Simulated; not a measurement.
# InS/InS (GaSe type multilayer): band gap by G0W0 on PBE, part 2 of 2

Wanted: the fundamental gap of InS/InS (GaSe type multilayer) with a many-body correction, and what it costs.

PBE, then G0W0 on it, plane waves, PAW. Known limits of the many-body steps: not at the basis limit; coarse mesh for a sheet; no spin-orbit coupling.

So far. Step 3 (The PBE band structure): The gap is indirect, with the least direct gap 0.04 eV higher.

## (4) One-shot GW

Now the one-shot GW correction: screening in the RPA, then the self-energy of the levels asked for. This step takes PAW set soft_1 files.

This step: G0W0 on PBE, plane waves, PAW; PAW set soft_1.

File input.yaml:

```yaml
crystal:
  lattice:
    - [3.8785690487, 0.0, 0.0]
    - [-1.9392845244, 3.3589393265, 0.0]
    - [0.0, 0.0, 49.8]
  atoms:
    - { symbol: In, position: [0.3333333333, 0.6666666667, 0.4467354628] }
    - { symbol: In, position: [0.3333333333, 0.6666666667, 0.390549983] }
    - { symbol: S, position: [0.6666666667, 0.3333333333, 0.470502757] }
    - { symbol: S, position: [0.6666666667, 0.3333333333, 0.3666339548] }
    - { symbol: In, position: [0.6666666667, 0.3333333333, 0.609450017] }
    - { symbol: In, position: [0.6666666667, 0.3333333333, 0.5532645372] }
    - { symbol: S, position: [0.3333333333, 0.6666666667, 0.6333660452] }
    - { symbol: S, position: [0.3333333333, 0.6666666667, 0.529497243] }
  periodic: [true, true, false]
kpoints:
  mp_grid: { grid: [6, 6, 1] }
hamiltonian:
  xc: pbe
  pseudopotentials: { kind: paw, paw: { folder: soft_1 } }
scf:
  occupations: { method: fixed }
  convergence: { dr2_threshold: 1.0e-10 }
gw:
  n_empty_bands: 520
  ecut_chi: 50.0
  qp_bands: [v2, c2]
  qp_kpoints: band_edges
  screening: { model: contour_deformation }
```

The run is started by

```bash
$ dft run input.yaml --threads 8 --pin off --max-ram 17510MiB --backend cpu --events-out ev --progress --plain --runs-dir out
```

Numbers of over 12 decimals in the logs are rounded to 6 here.

Output:

```text
[...]
Crystal: 8 atoms, lattice volume = 648.788 Å³
Basis set: ecut = 420 eV, 12815 PW (Γ)
Bands: 46, of which v1, the nominal top of the filled ones, is band 38 counted from 1 (37 counted from 0)
Symmetry: 12 space group operations
[...]
k-points: 7 of 36
[...]
SCF iter   1: F=—  HF=-26005.718245 eV  |F-HF|=—  |Δ(HF+E_count)|=         —  Δρ=2.18e-2  dr2=6.56e0  ethr=3.10e-3  ⟨swp⟩=7.3  Hψ=1544  notcnv=0  defer=40
[...]
SCF iter  15: F=-26004.095426 eV  HF=-26004.095426 eV  |F-HF|=5.82e-11  |Δ(HF+E_count)|=  2.55e-11  Δρ=4.02e-8  dr2=5.13e-11  ethr=1.00e-12  ⟨swp⟩=22.4  Hψ=1767  notcnv=0
SCF 1 converged in 15 iterations: F = -26004.095426 eV  dr2 = 5.13e-11
[...]
G₀W₀ screening: q 1/7
[... further progress lines ...]
SCF converged after 15 iterations
Free energy (F): -26004.095426 eV
[...]
Internal energy: -26004.095426 eV  (E = F + TS)
E sigma→0 (E₀):  -26004.095426 eV
Fermi energy:    -6.153199 eV
[...]
--- Band table (eV; the first three rows and the last of 7) ---
  k-point 0: bands = [... 34 lower, -7.0531, -7.0531, -6.8132, -6.1532, -4.7334, -4.1850, -3.1716, -3.0871, ... 4 higher]
  k-point 1: bands = [... 34 lower, -7.3568, -7.2942, -6.5514, -6.1543, -3.7967, -3.5717, -2.5450, -2.3974, ... 4 higher]
  k-point 2: bands = [... 34 lower, -7.8168, -7.7297, -6.7239, -6.6327, -3.7974, -3.5593, -3.4835, -3.3467, ... 4 higher]
  k-point 6: bands = [... 34 lower, -7.8589, -7.8589, -7.2214, -7.2214, -3.8141, -3.5633, -2.8782, -2.8782, ... 4 higher]
  ° read free of the cell's end (the report's vacuum.weakly_bound_levels)
--- G₀W₀: contour deformation, 6 samples at zero and on the imaginary axis and 2 off it, 36 q-points, 520 empty bands' worth ---
  eigenvalues of the whole cell's RPA ε∞ on this k-mesh (on a slab, of 1 + 4πα/V) = 1.2693, 2.8986, 2.8986; static W/v taken at q = 0 is 0.477545
  gw.qp_kpoints: band_edges: 6 of 7 stored k-points solved, in 1 pass; an edge of the gap read off the rows below is read off those points alone
    valence top: of the k-points left out ik 5 came nearest to being solved in a further pass, in band 38 (counted from 1, as in the quasiparticle table): it holds the edge there only if its correction is more favourable than any solved in that band by at least 0.731 eV; those differ by 0.188 eV
    conduction bottom: of the k-points left out ik 5 came nearest to being solved in a further pass, in band 39 (counted from 1, as in the quasiparticle table): it holds the edge there only if its correction is more favourable than any solved in that band by at least 0.924 eV; those differ by 0.533 eV
    ik  band        ε_KS         Σx   Σc(E_QP)       V_xc       Z   E_QP_lin       E_QP  E_QP is
     0    37     -6.8132   -15.8944     1.7488   -13.6624  0.7422    -7.3037    -7.2965  root
     0    38     -6.1532   -16.1509     1.5064   -14.3091  0.7516    -6.4906    -6.4886  root
     0    39     -4.7334   -10.1925    -2.8705   -13.6845  0.7814    -4.1066    -4.1119  root
     0    40     -4.1850   -10.5482    -2.9549   -14.2388  0.7717    -3.4352    -3.4492  root
     1    37     -6.5514   -16.1667     1.7487   -13.9583  0.7474    -7.0159    -7.0110  root
     1    38     -6.1543   -16.6382     1.6632   -14.6046  0.7512    -6.5272    -6.5247  root
     1    39     -3.7967   -10.6973    -3.1183   -14.6090  0.7707    -2.9918    -3.0033  root
     1    40     -3.5717   -10.7255    -3.2183   -14.7898  0.7655    -2.7105    -2.7256  root
     2    37     -6.7239   -16.1166     1.7192   -13.9340  0.7498    -7.1919    -7.1872  root
     2    38     -6.6327   -16.1777     1.6711   -14.0542  0.7515    -7.0893    -7.0850  root
     2    39     -3.7974    -7.2075    -3.2630   -10.9437  0.7870    -3.3201    -3.3240  root
     2    40     -3.5593    -9.3680    -3.3208   -13.4495  0.7744    -2.7863    -2.7985  root
     3    37     -7.3841   -15.2764     1.7224   -12.9966  0.7470    -7.9507    -7.9416  root
     3    38     -7.0704   -15.4949     1.6136   -13.3722  0.7542    -7.5850    -7.5794  root
     3    39     -4.1360    -7.8774    -3.0228   -11.3375  0.7835    -3.6956    -3.6987  root
     3    40     -3.8827    -8.9005    -3.2038   -12.7584  0.7818    -3.2212    -3.2287  root
     4    37     -6.5093   -16.2778     1.6868   -14.1502  0.7508    -6.9542    -6.9502  root
     4    38     -6.4549   -16.5414     1.7361   -14.3846  0.7501    -6.8792    -6.8757  root
     4    39     -3.1840   -10.7415    -3.4260   -15.0885  0.7634    -2.2444    -2.2631  root
     4    40     -3.1126   -10.8104    -3.4536   -15.1892  0.7615    -2.1654    -2.1874  root
     6    37     -7.2214   -15.4871     1.5863   -13.3777  0.7577    -7.7504    -7.7445  root
     6    38     -7.2214   -15.4871     1.5863   -13.3777  0.7577    -7.7504    -7.7445  root
     6    39     -3.8141    -7.0169    -3.0807   -10.4854  0.7838    -3.4235    -3.4262  root
     6    40     -3.5633    -7.4112    -3.1211   -10.9632  0.7780    -3.1286    -3.1324  root
```

The job ended after 3.1 min (8 threads of Arm Neoverse V2, shared host; peak memory 8.9 GiB).

Numbers from this step:

```
bands summed                                 : 558
plane waves in the screening matrix          : 501
q-points in the mesh                         : 36
G0W0 gap on the mesh                         : 2.377 eV
k of the valence top                         : 0, 0, 0
k of the conduction bottom                   : 0, 0, 0
starting gap on the mesh                     : 1.420 eV
Z at the valence top                         : 0.7516
Z at the conduction bottom                   : 0.7814
least direct G0W0 gap on the computed points : 2.377 eV
```

The gap on the mesh goes from 1.42 eV to 2.38 eV, a correction of +0.96 eV. Between the two edge states, bare exchange in place of the xc potential would open the gap by 5.33 eV, and correlation takes back 4.38 eV. The start differs from the 1.38 eV found before because this mesh misses an edge.

Limits: finite bands, cutoff and mesh; coarse mesh for a sheet; no spin-orbit coupling. v1 is the top filled band, c1 the lowest empty one. Levels before and after the correction, in eV, zero at the valence-band top of each column:

```tsv
	conduction bottom	valence top
Kohn-Sham	1.42	0.00
G0W0	2.38	0.00
```

```tsv
	level	occupation	energy (eV)
Kohn-Sham	Γ v2	2	-0.660
Kohn-Sham	Γ v1	2	0.000
Kohn-Sham	Γ c1	0	1.420
Kohn-Sham	Γ c2	0	1.968
G0W0	Γ v2	2	-0.808
G0W0	Γ v1	2	0.000
G0W0	Γ c1	0	2.377
G0W0	Γ c2	0	3.039
```

The parts of the quasiparticle energy at the two band edges (eV; QP = start + Σx + Σc − Vxc):

```tsv
run	edge	start	Σx	Σc	Vxc	Z	QP
G0W0	valence top	-6.15	-16.15	1.51	-14.31	0.75	-6.49
G0W0	conduction bottom	-4.73	-10.19	-2.87	-13.68	0.78	-4.11
```

The mesh misses an edge: the PBE gap is 1.42 eV on it and 1.38 eV over path and its own mesh together. Taking the shift of +0.96 eV as rigid gives 2.34 eV for the zone.

## (5) Spin-orbit coupling

The many-body steps leave out spin-orbit coupling, so its effect is taken from a two-component run, with twice the bands.

This step: DFT, PBE with spin-orbit coupling, plane waves, PAW; PAW set soft_1.

Changes to input.yaml since step 4:

```diff
@@ -17,13 +17,25 @@
   mp_grid: { grid: [6, 6, 1] }
+  band_path:
+    path:
+      - [0.0, 0.0, 0.0]
+      - [0.5, 0.0, 0.0]
+      - [0.3333333333, 0.3333333333, 0.0]
+      - [0.1, 0.0, 0.0]
+    npoints: 1
 hamiltonian:
   xc: pbe
-  pseudopotentials: { kind: paw, paw: { folder: soft_1 } }
+  pseudopotentials: { kind: paw_fr, paw: { folder: soft_1 } }
 scf:
   occupations: { method: fixed }
-  convergence: { dr2_threshold: 1.0e-10 }
-gw:
-  n_empty_bands: 520
-  ecut_chi: 50.0
-  qp_bands: [v2, c2]
-  qp_kpoints: band_edges
-  screening: { model: contour_deformation }
+  n_extra_bands: 12
+magnetization:
+  noncollinear: true
+  spin_orbit: true
+output:
+  eigenvalues: true
+  forces: true
+  stress: true
+  write_density: true
+  write_potential: true
+  elf: true
+  volumetric_format: npy
```

Output:

```text
[...]
non-collinear run that drives no moment, with spin-orbit: no starting moment large enough to seed its density (crystal.atoms[].spin), no starting occupations that ask for one, no magnetisation constraint and no magnetic field, so the semilocal B_xc is pinned to zero
Crystal: 8 atoms, lattice volume = 648.788 Å³
Basis set: ecut = 420 eV, 12815 PW (Γ), exchange–correlation on 54×54×720 points (8 copies of the dense FFT grid, shifted against one another)
Bands: 88, of which v1, the nominal top of the filled ones, is band 76 counted from 1 (75 counted from 0)
Symmetry: 12 space group operations + 12 with time reversal
[...]
k-points: 7 of 36
Projection manifold: j_resolved (fully-relativistic pseudo-atomic orbitals)
[...]
SCF iter   1: F=—  HF=-26013.382994 eV  |F-HF|=—  |Δ(HF+E_count)|=         —  Δρ=2.18e-2  dr2=6.51e0  dr2_m=0.00e0 (ungated)  ethr=3.10e-3  |M|=0.00e0 ∫|m|=0.00e0 μB  |m|>n=0.0e0 m-floor=0.0e0 τ_xc=0.0e0  β_m=0.30  ⟨swp⟩=7.4  Hψ=1766  notcnv=0  defer=54
[...]
spin=Noncollinear: Resta preconditioning applied to the charge; magnetization (m_x, m_y, m_z) channels mix plain (no charge-response kernel on spin).
SCF iter   2: F=—  HF=-26011.975128 eV  |F-HF|=—  |Δ(HF+E_count)|=    1.41e0  Δρ=1.21e-2  dr2=1.11e0  dr2_m=0.00e0 (ungated)  ethr=3.10e-3  |M|=0.00e0 ∫|m|=0.00e0 μB  |m|>n=0.0e0 m-floor=0.0e0 τ_xc=0.0e0  β_m=0.39  ⟨swp⟩=3.9  Hψ=543  notcnv=0  defer=54
[...]
site 3: m = (+0.0000, +0.0000, +0.0000) μB, |m| = 0.0000 μB  (R = 1.05 Å)
  site 4: m = (+0.0000, +0.0000, +0.0000) μB, |m| = 0.0000 μB  (R = 1.05 Å)
  site 5: m = (+0.0000, +0.0000, +0.0000) μB, |m| = 0.0000 μB  (R = 1.04 Å)
  site 6: m = (+0.0000, +0.0000, +0.0000) μB, |m| = 0.0000 μB  (R = 1.05 Å)
  site 7: m = (+0.0000, +0.0000, +0.0000) μB, |m| = 0.0000 μB  (R = 1.04 Å)
Free energy (F): -26011.791066 eV
[...]
Internal energy: -26011.791066 eV  (E = F + TS)
E sigma→0 (E₀):  -26011.791066 eV
Fermi energy:    -6.148651 eV
[...]
--- Forces (eV/Å), atoms counted from 1 ---
  atom   1  In     0.00000000    -0.00000000    -0.01197688
  atom   2  In    -0.00000000     0.00000000    -0.06373571
  atom   3  S      0.00000000     0.00000000    -0.02223079
  atom   4  S     -0.00000000    -0.00000000    -0.06643521
  atom   5  In     0.00000000    -0.00000000     0.06373571
  atom   6  In     0.00000000     0.00000000     0.01197688
  atom   7  S      0.00000000    -0.00000000     0.06643521
  atom   8  S     -0.00000000    -0.00000000     0.02223079
  max |Σ_I F_I| component: 9.25e-18 eV/Å
--- 2D stress c σ (N/m, compression-positive) ---
        2.491295      -0.000000       0.000000
       -0.000000       2.491295       0.000000
        0.000000       0.000000       0.000000
  P = ½ c Tr σ = 2.4913 N/m
--- Band table (eV; the first three rows and the last of 7) ---
  k-point 0: bands = [... 72 lower, -6.8035, -6.8035, -6.1487, -6.1487, -4.7292, -4.7292, -4.1818, -4.1818, ... 8 higher]
  k-point 1: bands = [... 72 lower, -6.5483, -6.5483, -6.1522, -6.1522, -3.7923, -3.7923, -3.5675, -3.5675, ... 8 higher]
  k-point 2: bands = [... 72 lower, -6.7212, -6.7212, -6.6307, -6.6307, -3.7976, -3.7976, -3.5563, -3.5563, ... 8 higher]
  k-point 6: bands = [... 72 lower, -7.2320, -7.2320, -7.2081, -7.2081, -3.8157, -3.8157, -3.5529, -3.5529, ... 8 higher]
[key lines of the parts left out:]
SCF converged after 11 iterations
Magnetization: |M| = 0.0000 μB,  M = (+0.0000, +0.0000, +0.0000) μB
```

Elapsed: 29 s, on 8 threads; peak memory 4.5 GiB; 3.7 min of CPU time.

Numbers from this step:

- gap: 1.385 eV
- valence top at: k = (0.100, 0.000, 0.000)
- conduction bottom at: Γ
- least direct gap: 1.419 eV
- cell height: 49.80 Å
- thickness between outer atoms: 13.28 Å
- ionisation potential (top face): 6.114 eV
- electron affinity (top face): 4.729 eV

The gap is that of PBE.

With spin-orbit coupling the PBE gap goes from 1.384 eV to 1.385 eV, a change of +0.001 eV, read at the same corners and edge points and on the mesh. Added to the G0W0 gap, 2.341 eV (2.377 eV on the mesh, less 0.036 eV for edges off it), it gives 2.342 eV.

## (6) Summary of results

```json
{"PBE gap": "1.38 eV, indirect (only 36 meV under the direct gap)", "G0W0 gap on the mesh": "2.38 eV, from k = Γ to k = Γ", "G0W0 gap over the zone (rigid shift)": "2.34 eV", "with the spin-orbit change": "2.34 eV", "GW settings": "6×6×1 mesh, 520 empty bands, screening to 50 eV, PAW set soft_1 files", "known limits": "not at the basis limit; coarse mesh for a sheet"}
```

In words: G0W0 changes the gap by +0.96 eV, from 1.42 eV to 2.38 eV on the mesh: the valence edge shifts by −0.34 eV and the conduction edge by +0.62 eV on the run's own scale; in a sheet such absolute shifts are far from their band limit. Z is 0.75 and 0.78 at the edges, as usual for well-defined quasiparticles. The GW step took 3.1 min, about 29 times the 6.4 s of the PBE step. The run is at finite bands, cutoff and mesh; with a second rung (256 bands and 28 eV gave 2.39 eV, 558 bands and 50 eV 2.38 eV), a line in one over the bands estimates the limit at 2.37 eV on this mesh. The mesh in the plane is coarse for a sheet; gap and any exciton binding can still move on denser ones.

[Paths, hosts, dates, memory and timing lines, banners, echoed tables and standing remarks are left out of the program output.]

[Logs are printed without paths, hosts, clocks, repeated set-up lines and the standing remarks that a program may print on its own settings, such as how far it seeks lower states.]

[Runs of the session that timed out or met a known fault of the program may be left out.]

[Cells called generated may have been cut or substituted from an entry of the Crystallography Open Database or the Materials Project.]

[Hosts, paths, dates, database ids (printed as entryN), source tags and the programs' standing remarks are cut or masked in the printed files.]
